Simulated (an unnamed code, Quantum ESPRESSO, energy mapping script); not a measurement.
# CrCuO2 in the delafossite structure: J from the energies of magnetic orders, part 2 of 2

Aim: the exchange couplings of CrCuO2 in the delafossite structure from the energies of a few collinear orders, and the ordering temperature that they give.

PBE with U = 3.15 eV on Cr d, ortho-atomic projectors; plane waves, U on orthogonalised atomic orbitals unless named otherwise, collinear spin, no spin–orbit coupling.

So far. Step 4 (Order 2: compensated +−, cell A of 8 atoms): The run ends antiferromagnetic, 0.75 meV a magnetic atom below the parallel order of its cell. Step 5 (Order 3: parallel, cell B of 12 atoms): The run ends ferromagnetic. For each magnetic atom its energy differs from the parallel run of the first cell by 0.12 meV, an error that one common reference would have brought in.

### 6. Uncompensated ++− start in cell B (12 atoms)

This order reverses 2.67 of the 6 neighbours at 2.97 Å, 4 of the 6 neighbours at 5.14 Å and 4 of the 6 neighbours at 5.88 Å, counted for an average magnetic atom.

Contents of input.yaml:

```yaml
crystal:
  lattice:
    - [-2.96807136, 0.0, 0.0]
    - [0.0, -3.427233596, -5.625516263]
    - [1.48403568, -4.284041995, 5.625516263]
  atoms:
    - { symbol: Cu, position: [0.333333333, 0.666666667, 0.666666667] }
    - { symbol: Cu, position: [0.666666667, 0.333333333, 0.333333333] }
    - { symbol: Cu, position: [0.0, 0.0, 0.0] }
    - { symbol: Cr, position: [0.666666667, 0.833333333, 0.333333333], spin: 3.0 }
    - { symbol: Cr, position: [0.0, 0.5, 0.0], spin: 3.0 }
    - { symbol: Cr, position: [0.333333333, 0.166666667, 0.666666667], spin: -3.0 }
    - { symbol: O, position: [0.405118374, 0.487204065, 0.810236748] }
    - { symbol: O, position: [0.738451707, 0.153870732, 0.476903415] }
    - { symbol: O, position: [0.071785041, 0.820537398, 0.143570081] }
    - { symbol: O, position: [0.928214959, 0.179462602, 0.856429919] }
    - { symbol: O, position: [0.261548293, 0.846129268, 0.523096585] }
    - { symbol: O, position: [0.594881626, 0.512795935, 0.189763252] }
magnetization:
  spin_polarized: true
kpoints:
  mp_grid: { grid: [7, 4, 7] }
hamiltonian:
  xc: pbe
  hubbard:
    sites:
      - { species: Cr, l: d, u_eff: 3.15 }
      - { site: 3, l: d, u_eff: 3.15, starting_ns: [{ spin: up, occupation_matrix: cr2_major }, { spin: down, occupation_matrix: cr2_minor }] }
      - { site: 4, l: d, u_eff: 3.15, starting_ns: [{ spin: up, occupation_matrix: cr2_major }, { spin: down, occupation_matrix: cr2_minor }] }
      - { site: 5, l: d, u_eff: 3.15, starting_ns: [{ spin: up, occupation_matrix: cr2_minor }, { spin: down, occupation_matrix: cr2_major }] }
    projectors: ortho-atomic
    occupation_matrices:
      cr2_major:
        matrix:
          - [0.988, 0.0, 0.0, 0.0, 0.0]
          - [0.0, 0.583, 0.0, 0.0, -0.312]
          - [0.0, 0.0, 0.583, -0.312, 0.0]
          - [0.0, 0.0, -0.312, 0.745, 0.0]
          - [0.0, -0.312, 0.0, 0.0, 0.745]
      cr2_minor:
        matrix:
          - [0.071, 0.0, 0.0, 0.0, 0.0]
          - [0.0, 0.175, 0.0, 0.0, 0.074]
          - [0.0, 0.0, 0.175, 0.074, 0.0]
          - [0.0, 0.0, 0.074, 0.147, 0.0]
          - [0.0, 0.074, 0.0, 0.0, 0.147]
scf:
  occupations: { method: fermi_dirac, width: 0.05 }
output:
  eigenvalues: true
```

Command:

```console
> dft run input.yaml --threads 8 --pin off --max-ram 14336MiB --backend cpu --events-out ev --progress --plain --runs-dir out
```

Numbers of over 12 decimals in the logs are rounded to 6 here.

The program printed:

```text
[...]
Crystal: 12 atoms, lattice volume = 128.755 Å³
Basis set: ecut = 420 eV, 2479 PW (Γ)
Bands: 87, of which v1, the nominal top of the filled ones, is band 68 counted from 1 (67 counted from 0)
Symmetry: 4 space group operations
[...]
k-points: 60 of 196
[...]
Starting moments: Σ|m| = 9 μB on 3 of 12 sites
[...]
k-point 1 ↑: bands = [... 64 lower, 10.6829, 10.7346, 10.8405, 11.1246, 11.2725, 13.7892, 14.0956, 14.3835, ... 15 higher]
  k-point 2 ↑: bands = [... 64 lower, 10.7267, 10.7411, 10.8386, 11.1740, 11.5810, 13.9989, 14.3528, 14.5751, ... 15 higher]
  k-point 59 ↓: bands = [... 64 lower, 11.4526, 11.6658, 14.2181, 14.4228, 14.6396, 14.7907, 15.3623, 15.5280, ... 15 higher]
Occupation matrices written to <dir>
[key lines of the parts left out:]
SCF converged after 15 iterations
Magnetization: 3.0000 μB (69.0000 up, 66.0000 down)
Free energy (F): -33410.128784 eV
Fermi energy:    12.750225 eV
```

Elapsed: 20 s, on 8 threads of Arm Neoverse V2, shared host; peak memory 1.6 GiB; 2.5 min of CPU time.

The run ends ferrimagnetic, 0.94 meV a magnetic atom below the parallel order of its cell.

### 7. Parallel start in cell C (8 atoms)

A new cell needs its own zero of energy.

Contents of input.yaml:

```yaml
crystal:
  lattice:
    - [1.48403568, -2.570425197, 0.0]
    - [2.96807136, 0.0, 0.0]
    - [1.48403568, -0.856808399, 11.251032526]
  atoms:
    - { symbol: Cu, position: [0.0, 0.0, 0.0] }
    - { symbol: Cu, position: [0.5, 0.5, 0.5] }
    - { symbol: Cr, position: [0.75, 0.75, 0.75], spin: 3.0 }
    - { symbol: Cr, position: [0.25, 0.25, 0.25], spin: 3.0 }
    - { symbol: O, position: [0.94616122, 0.94616122, 0.161516342] }
    - { symbol: O, position: [0.44616122, 0.44616122, 0.661516342] }
    - { symbol: O, position: [0.55383878, 0.55383878, 0.338483658] }
    - { symbol: O, position: [0.053838781, 0.053838781, 0.838483658] }
magnetization:
  spin_polarized: true
kpoints:
  mp_grid: { grid: [8, 8, 8] }
hamiltonian:
  xc: pbe
  hubbard:
    sites:
      - { species: Cr, l: d, u_eff: 3.15 }
      - { site: 2, l: d, u_eff: 3.15, starting_ns: [{ spin: up, occupation_matrix: cr2_major }, { spin: down, occupation_matrix: cr2_minor }] }
      - { site: 3, l: d, u_eff: 3.15, starting_ns: [{ spin: up, occupation_matrix: cr2_major }, { spin: down, occupation_matrix: cr2_minor }] }
    projectors: ortho-atomic
    occupation_matrices:
      cr2_major:
        matrix:
          - [0.988, 0.0, 0.0, 0.0, 0.0]
          - [0.0, 0.583, 0.0, 0.0, -0.312]
          - [0.0, 0.0, 0.583, -0.312, 0.0]
          - [0.0, 0.0, -0.312, 0.745, 0.0]
          - [0.0, -0.312, 0.0, 0.0, 0.745]
      cr2_minor:
        matrix:
          - [0.071, 0.0, 0.0, 0.0, 0.0]
          - [0.0, 0.175, 0.0, 0.0, 0.074]
          - [0.0, 0.0, 0.175, 0.074, 0.0]
          - [0.0, 0.0, 0.074, 0.147, 0.0]
          - [0.0, 0.074, 0.0, 0.0, 0.147]
scf:
  occupations: { method: fermi_dirac, width: 0.05 }
output:
  eigenvalues: true
```

The program printed:

```text
[...]
Crystal: 8 atoms, lattice volume = 85.836 Å³
Basis set: ecut = 420 eV, 1645 PW (Γ)
Bands: 58, of which v1, the nominal top of the filled ones, is band 45 counted from 1 (44 counted from 0)
Symmetry: 24 space group operations
[...]
k-points: 65 of 512
[...]
Starting moments: Σ|m| = 6 μB on 2 of 8 sites
[...]
k-point 1 ↑: bands = [... 41 lower, 10.1260, 10.1565, 10.5521, 10.5521, 10.6696, 11.1689, 11.1689, 14.5423, ... 9 higher]
  k-point 2 ↑: bands = [... 41 lower, 10.1265, 10.2692, 10.6411, 10.6411, 10.6431, 11.1068, 11.1068, 14.6222, ... 9 higher]
  k-point 64 ↓: bands = [... 41 lower, 11.6475, 14.9823, 15.3260, 15.5993, 15.6470, 15.7333, 15.7439, 16.0136, ... 9 higher]
Occupation matrices written to <dir>
[key lines of the parts left out:]
SCF converged after 14 iterations
Magnetization: 6.0000 μB (48.0000 up, 42.0000 down)
Free energy (F): -22273.417633 eV
Fermi energy:    12.725379 eV
```

It took 7.8 s on 8 threads; peak memory 0.91 GiB.

The run ends ferromagnetic. For each magnetic atom its energy differs from the parallel run of the first cell by -0.04 meV, an error that one common reference would have brought in.

### 8. Compensated +− start in cell C (8 atoms)

This order reverses 0 of the 6 neighbours at 2.97 Å, 0 of the 6 neighbours at 5.14 Å and 6 of the 6 neighbours at 5.88 Å, counted for an average magnetic atom.

Changes to input.yaml since step 7:

```diff
@@ -9,3 +9,3 @@
     - { symbol: Cr, position: [0.75, 0.75, 0.75], spin: 3.0 }
-    - { symbol: Cr, position: [0.25, 0.25, 0.25], spin: 3.0 }
+    - { symbol: Cr, position: [0.25, 0.25, 0.25], spin: -3.0 }
     - { symbol: O, position: [0.94616122, 0.94616122, 0.161516342] }
@@ -24,3 +24,3 @@
       - { site: 2, l: d, u_eff: 3.15, starting_ns: [{ spin: up, occupation_matrix: cr2_major }, { spin: down, occupation_matrix: cr2_minor }] }
-      - { site: 3, l: d, u_eff: 3.15, starting_ns: [{ spin: up, occupation_matrix: cr2_major }, { spin: down, occupation_matrix: cr2_minor }] }
+      - { site: 3, l: d, u_eff: 3.15, starting_ns: [{ spin: up, occupation_matrix: cr2_minor }, { spin: down, occupation_matrix: cr2_major }] }
     projectors: ortho-atomic
```

The program printed:

```text
[...]
Crystal: 8 atoms, lattice volume = 85.836 Å³
Basis set: ecut = 420 eV, 1645 PW (Γ)
Bands: 58, of which v1, the nominal top of the filled ones, is band 45 counted from 1 (44 counted from 0)
Symmetry: 12 space group operations
[...]
k-points: 65 of 512
[...]
Starting moments: Σ|m| = 6 μB on 2 of 8 sites
[...]
k-point 1 ↑: bands = [... 41 lower, 10.5575, 10.5575, 11.1578, 11.1578, 14.3155, 15.0170, 15.0170, 15.1056, ... 9 higher]
  k-point 2 ↑: bands = [... 41 lower, 10.6465, 10.6465, 11.0992, 11.0992, 14.4270, 15.0173, 15.0173, 15.1087, ... 9 higher]
  k-point 64 ↓: bands = [... 41 lower, 10.7705, 10.8256, 11.7168, 11.7385, 14.5241, 14.5710, 15.1743, 15.6747, ... 9 higher]
Occupation matrices written to <dir>
[key lines of the parts left out:]
SCF converged after 15 iterations
Magnetization: 0.0000 μB (45.0000 up, 45.0000 down)
Free energy (F): -22273.420024 eV
Fermi energy:    12.756346 eV
```

The job ended after 5 s (8 threads; peak memory 0.9 GiB; 36 s of CPU time).

The run ends antiferromagnetic, 1.20 meV a magnetic atom below the parallel order of its cell.

### 9. Parallel start in cell D (8 atoms)

A new cell needs its own zero of energy.

This run holds the same structure in another cell (b 2.968 → 5.141 Å, c 11.381 → 5.881 Å, α 82.5 → 98.4°, β 82.5 → 104.6°, γ 60.0 → 90.0°).

Contents of input.yaml:

```yaml
crystal:
  lattice:
    - [-2.96807136, 0.0, 0.0]
    - [0.0, 5.140850394, 0.0]
    - [1.48403568, -0.856808399, -5.625516263]
  atoms:
    - { symbol: Cu, position: [0.0, 0.0, 0.0] }
    - { symbol: Cu, position: [0.5, 0.5, 0.0] }
    - { symbol: Cr, position: [0.25, 0.75, 0.5], spin: 3.0 }
    - { symbol: Cr, position: [0.75, 0.25, 0.5], spin: 3.0 }
    - { symbol: O, position: [0.838483658, 0.94616122, 0.676967317] }
    - { symbol: O, position: [0.338483658, 0.44616122, 0.676967317] }
    - { symbol: O, position: [0.661516342, 0.55383878, 0.323032683] }
    - { symbol: O, position: [0.161516342, 0.053838781, 0.323032683] }
magnetization:
  spin_polarized: true
kpoints:
  mp_grid: { grid: [7, 4, 7] }
hamiltonian:
  xc: pbe
  hubbard:
    sites:
      - { species: Cr, l: d, u_eff: 3.15 }
      - { site: 2, l: d, u_eff: 3.15, starting_ns: [{ spin: up, occupation_matrix: cr2_major }, { spin: down, occupation_matrix: cr2_minor }] }
      - { site: 3, l: d, u_eff: 3.15, starting_ns: [{ spin: up, occupation_matrix: cr2_major }, { spin: down, occupation_matrix: cr2_minor }] }
    projectors: ortho-atomic
    occupation_matrices:
      cr2_major:
        matrix:
          - [0.988, 0.0, 0.0, 0.0, 0.0]
          - [0.0, 0.583, 0.0, 0.0, -0.312]
          - [0.0, 0.0, 0.583, -0.312, 0.0]
          - [0.0, 0.0, -0.312, 0.745, 0.0]
          - [0.0, -0.312, 0.0, 0.0, 0.745]
      cr2_minor:
        matrix:
          - [0.071, 0.0, 0.0, 0.0, 0.0]
          - [0.0, 0.175, 0.0, 0.0, 0.074]
          - [0.0, 0.0, 0.175, 0.074, 0.0]
          - [0.0, 0.0, 0.074, 0.147, 0.0]
          - [0.0, 0.074, 0.0, 0.0, 0.147]
scf:
  occupations: { method: fermi_dirac, width: 0.05 }
output:
  eigenvalues: true
```

The program printed:

```text
[...]
Crystal: 8 atoms, lattice volume = 85.836 Å³
Basis set: ecut = 420 eV, 1645 PW (Γ)
Bands: 58, of which v1, the nominal top of the filled ones, is band 45 counted from 1 (44 counted from 0)
Symmetry: 8 space group operations
[...]
k-points: 60 of 196
[...]
Starting moments: Σ|m| = 6 μB on 2 of 8 sites
[...]
k-point 1 ↑: bands = [... 41 lower, 10.3062, 10.6734, 10.6734, 10.6881, 10.7517, 10.7680, 11.7406, 14.4986, ... 9 higher]
  k-point 2 ↑: bands = [... 41 lower, 10.5610, 10.6269, 10.7518, 10.7644, 10.9615, 10.9615, 11.7851, 14.5078, ... 9 higher]
  k-point 59 ↓: bands = [... 41 lower, 11.4194, 14.4128, 14.6880, 15.0299, 15.3390, 15.8987, 15.9126, 16.0100, ... 9 higher]
Occupation matrices written to <dir>
[key lines of the parts left out:]
SCF converged after 14 iterations
Magnetization: 6.0000 μB (48.0000 up, 42.0000 down)
Free energy (F): -22273.417744 eV
Fermi energy:    12.718587 eV
```

Wall time 7.1 s (8 threads); peak memory 0.87 GiB; 51 s of CPU time.

The run ends ferromagnetic. For each magnetic atom its energy differs from the parallel run of the first cell by -0.09 meV, an error that one common reference would have brought in.

### 10. Order 8: compensated +−, cell D of 8 atoms

This order reverses 4 of the 6 neighbours at 2.97 Å, 4 of the 6 neighbours at 5.14 Å and 2 of the 6 neighbours at 5.88 Å, counted for an average magnetic atom.

Changes to input.yaml since step 9:

```diff
@@ -9,3 +9,3 @@
     - { symbol: Cr, position: [0.25, 0.75, 0.5], spin: 3.0 }
-    - { symbol: Cr, position: [0.75, 0.25, 0.5], spin: 3.0 }
+    - { symbol: Cr, position: [0.75, 0.25, 0.5], spin: -3.0 }
     - { symbol: O, position: [0.838483658, 0.94616122, 0.676967317] }
@@ -24,3 +24,3 @@
       - { site: 2, l: d, u_eff: 3.15, starting_ns: [{ spin: up, occupation_matrix: cr2_major }, { spin: down, occupation_matrix: cr2_minor }] }
-      - { site: 3, l: d, u_eff: 3.15, starting_ns: [{ spin: up, occupation_matrix: cr2_major }, { spin: down, occupation_matrix: cr2_minor }] }
+      - { site: 3, l: d, u_eff: 3.15, starting_ns: [{ spin: up, occupation_matrix: cr2_minor }, { spin: down, occupation_matrix: cr2_major }] }
     projectors: ortho-atomic
```

The program printed:

```text
[...]
Crystal: 8 atoms, lattice volume = 85.836 Å³
Basis set: ecut = 420 eV, 1645 PW (Γ)
Bands: 58, of which v1, the nominal top of the filled ones, is band 45 counted from 1 (44 counted from 0)
Symmetry: 4 space group operations
[...]
k-points: 60 of 196
[...]
Starting moments: Σ|m| = 6 μB on 2 of 8 sites
[...]
k-point 1 ↑: bands = [... 41 lower, 10.7332, 10.7634, 10.8111, 11.7202, 14.2425, 14.6829, 14.7288, 14.7512, ... 9 higher]
  k-point 2 ↑: bands = [... 41 lower, 10.7636, 10.9805, 10.9882, 11.7037, 14.5808, 14.6834, 14.6963, 15.0753, ... 9 higher]
  k-point 59 ↓: bands = [... 41 lower, 10.7347, 10.7691, 11.5775, 11.6285, 14.0690, 14.5657, 15.1291, 15.4482, ... 9 higher]
Occupation matrices written to <dir>
[key lines of the parts left out:]
SCF converged after 15 iterations
Magnetization: 0.0000 μB (45.0000 up, 45.0000 down)
Free energy (F): -22273.419351 eV
Fermi energy:    12.767141 eV
```

Wall time 7.5 s (8 threads); peak memory 0.89 GiB.

The run ends antiferromagnetic, 0.80 meV a magnetic atom below the parallel order of its cell.

### 11. From energies to couplings

Each energy difference is a sum of couplings weighted by the pairs that the order reverses. A few near shells are fitted to the differences by least squares. Energies are those extrapolated to zero occupation width, not the free energies F.

The orders side by side; each is measured from the parallel order in the same cell and on the same mesh:

| order | atoms | energy (meV a magnetic atom) | moments (μB) | moments kept as typed | opposed neighbours at 2.97, 5.14, 5.88 Å |
| --- | --- | --- | --- | --- | --- |
| parallel in cell A | 8 | 0.00 | 2.47 | yes | 0, 0, 0 |
| compensated +− in cell A | 8 | -0.75 | 2.44 | yes | 4, 4, 4 |
| parallel in cell B | 12 | 0.00 | 2.47 | yes | 0, 0, 0 |
| uncompensated ++− in cell B | 12 | -0.94 | 2.44 to 2.45 | yes | 2.67, 4, 4 |
| parallel in cell C | 8 | 0.00 | 2.47 | yes | 0, 0, 0 |
| compensated +− in cell C | 8 | -1.20 | 2.47 | yes | 0, 0, 6 |
| parallel in cell D | 8 | 0.00 | 2.47 | yes | 0, 0, 0 |
| compensated +− in cell D | 8 | -0.80 | 2.44 | yes | 4, 4, 2 |

The Heisenberg fit (each pair counts twice, positive J is ferromagnetic):

| pair | distance (Å) | neighbours | J (meV) |
| --- | --- | --- | --- |
| Cr–Cr | 2.97 | 6 | -0.0112 |
| Cr–Cr | 5.14 | 6 | -0.0158 |
| Cr–Cr | 5.88 | 6 | -0.0937 |

Adding the shell at 6.59 Å gives 0.012, -0.035, -0.072 and -0.028 meV, an exact solve that tests nothing.

Limits of this fit: the pairs at 5.94 and 6.59 Å are left out of the fit, though near enough to matter; it misses the energies by up to 0.21 meV, so no temperature is drawn; near shells that these orders cannot separate enter the values.

### 12. Comparison

CPU time summed over finished orders: 8.8 min.

| quantity | this set | first set |
| --- | --- | --- |
| J at 2.97 Å, meV | -0.0112 | -0.377 |
| J at 5.14 Å, meV | -0.0158 | 0.0364 |
| J at 5.88 Å, meV | -0.0937 | -0.111 |

The coupling that led in the first set goes from -0.377 to -0.0112 meV.

### 13. Outcome

| Item | Value |
| --- | --- |
| lowest order tried | compensated +− in cell C |
| largest fitted value (a combination of shells), Cr–Cr at 5.88 Å | -0.0937 meV |

What this shows: Of the orders tried, CrCuO2 in the delafossite structure prefers the order “compensated +− in cell C” under PBE+U (3.15 eV), with 0 of 6 neighbours at 2.97 Å, 0 of 6 neighbours at 5.14 Å and 6 of 6 neighbours at 5.88 Å opposed. The next opposed order lies only 0.26 meV higher, so the two are not resolved. The largest fitted coupling is the Cr–Cr pair at 5.88 Å, antiferromagnetic at -0.094 meV. It also takes up the part of reversed shells that are not fitted, so neither its size nor its rank as a single path is established. The orders also reverse pairs at 5.94 and 6.59 Å, which are not fitted, so the fitted values hold their part too. With 4 differences for 3 couplings the fit misses by 0.21 meV at most, which is not small: farther shells, terms beyond the Heisenberg form or the mesh can cause that. In the fitted orders moments change by up to 1.3 % against the parallel run of the same cell, so their size stays put. The pairs at 5.94 and 6.59 Å are nearer than the strongest fitted shell or at most 15 % farther, and these orders do not fix their coupling, so no ordering temperature is given. With a near shell that the orders cannot separate, no temperature is given. The cell was built from a prototype and relaxed; a distortion that needs a larger cell, or another structure that the compound may prefer, is not captured.

[Logs and program files are shortened in this print: banners, set-up blocks, solver, clock and traceback lines can be left out without a mark of their own.]

[Logs are printed without paths, hosts, clocks, repeated set-up lines and the standing remarks that a program may print on its own settings, such as how far it seeks lower states.]

[Hosts, paths, dates, database ids (printed as entryN), source tags and the programs' standing remarks are cut or masked in the printed files.]

[Where a cell is said to come from a database of computed structures, the database is the Materials Project.]

[This study's Quantum ESPRESSO runs used version 7.5.]
